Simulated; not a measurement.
# Calculated records

### Simulated STM of Zr2CO2 MXene, 2 layers, AB

The cell holds 10 atoms: 4 O, 4 Zr and 2 C. Cell: a = 3.297 Å, b = 3.297 Å, c = 29.469 Å, α = 90.0°, β = 90.0°, γ = 120.0°. Vacuum lies along c.

```yaml
method: plane-wave DFT, r2SCAN-D4, built-in PAW; Tersoff-Hamann images (and 3 further levels or steps)
program: unnamed code
settings_of_one_run: cutoff 500 eV, 24×24×1 k-mesh, Fermi-Dirac occupations, smearing width 0.05 eV, surface Zr2CO2 MXene, 2 layers, AB, biases (-0.8, -2, -3, 0.8, 2, 3) V, heights (3, 5) Å
cost: 6 runs, 6.2 min in all on 4 threads of Arm Neoverse V2, shared host (the runs of this entry)
notes: The program’s warnings: published levels not confirmed and xc potential rough in thin density. Spin-orbit coupling is left out. The MXene’s terminations sit over the metal atoms of its far layer; the site over carbon or nitrogen, which some compounds prefer, was not run.
filled_states_sample_bias_minus_0p8_v_setpoint_the_mean_density_at_3_a: corrugation 0.12 Å, highest 0.8 Å off the nearest upper atom (Zr)
filled_states_sample_bias_minus_0p8_v_setpoint_the_mean_density_at_5_a: corrugation 0.013 Å, highest over Zr
filled_states_sample_bias_minus_2_v_setpoint_the_mean_density_at_3_a: corrugation 0.16 Å, highest over O
filled_states_sample_bias_minus_2_v_setpoint_the_mean_density_at_5_a: corrugation 0.024 Å, highest over O
filled_states_sample_bias_minus_3_v_setpoint_the_mean_density_at_3_a: corrugation 0.22 Å, highest over O
filled_states_sample_bias_minus_3_v_setpoint_the_mean_density_at_5_a: corrugation 0.039 Å, highest over O
empty_states_sample_bias_plus_0p8_v_setpoint_the_mean_density_at_3_a: corrugation 0.21 Å, highest over O
empty_states_sample_bias_plus_0p8_v_setpoint_the_mean_density_at_5_a: corrugation 0.27 Å, highest over C
empty_states_sample_bias_plus_2_v_setpoint_the_mean_density_at_3_a: corrugation 0.13 Å, highest over Zr
empty_states_sample_bias_plus_2_v_setpoint_the_mean_density_at_5_a: corrugation 0.023 Å, highest over C
empty_states_sample_bias_plus_3_v_setpoint_the_mean_density_at_3_a: corrugation 0.31 Å, highest over Zr
empty_states_sample_bias_plus_3_v_setpoint_the_mean_density_at_5_a: corrugation 0.076 Å, highest over Zr
```

The bright spots lie over a point to the side of Zr or, by bias and height, over Zr or, by bias and height, over O in the filled states and over O or, by bias and height, over C or, by bias and height, over Zr in the empty states, with corrugations from 0.013 to 0.31 Å. Between 3 and 5 Å the density falls as exp(−2κz) with κ from 1.01 to 1.43 Å⁻¹, so the current drops by a factor of 7.6 to 17 per ångström.

[Logs are printed without paths, hosts, clocks, repeated set-up lines and the standing remarks that a program may print on its own settings, such as how far it seeks lower states.]

[Hosts, paths, dates, database ids (printed as entryN), source tags and the programs' standing remarks are cut or masked in the printed files.]
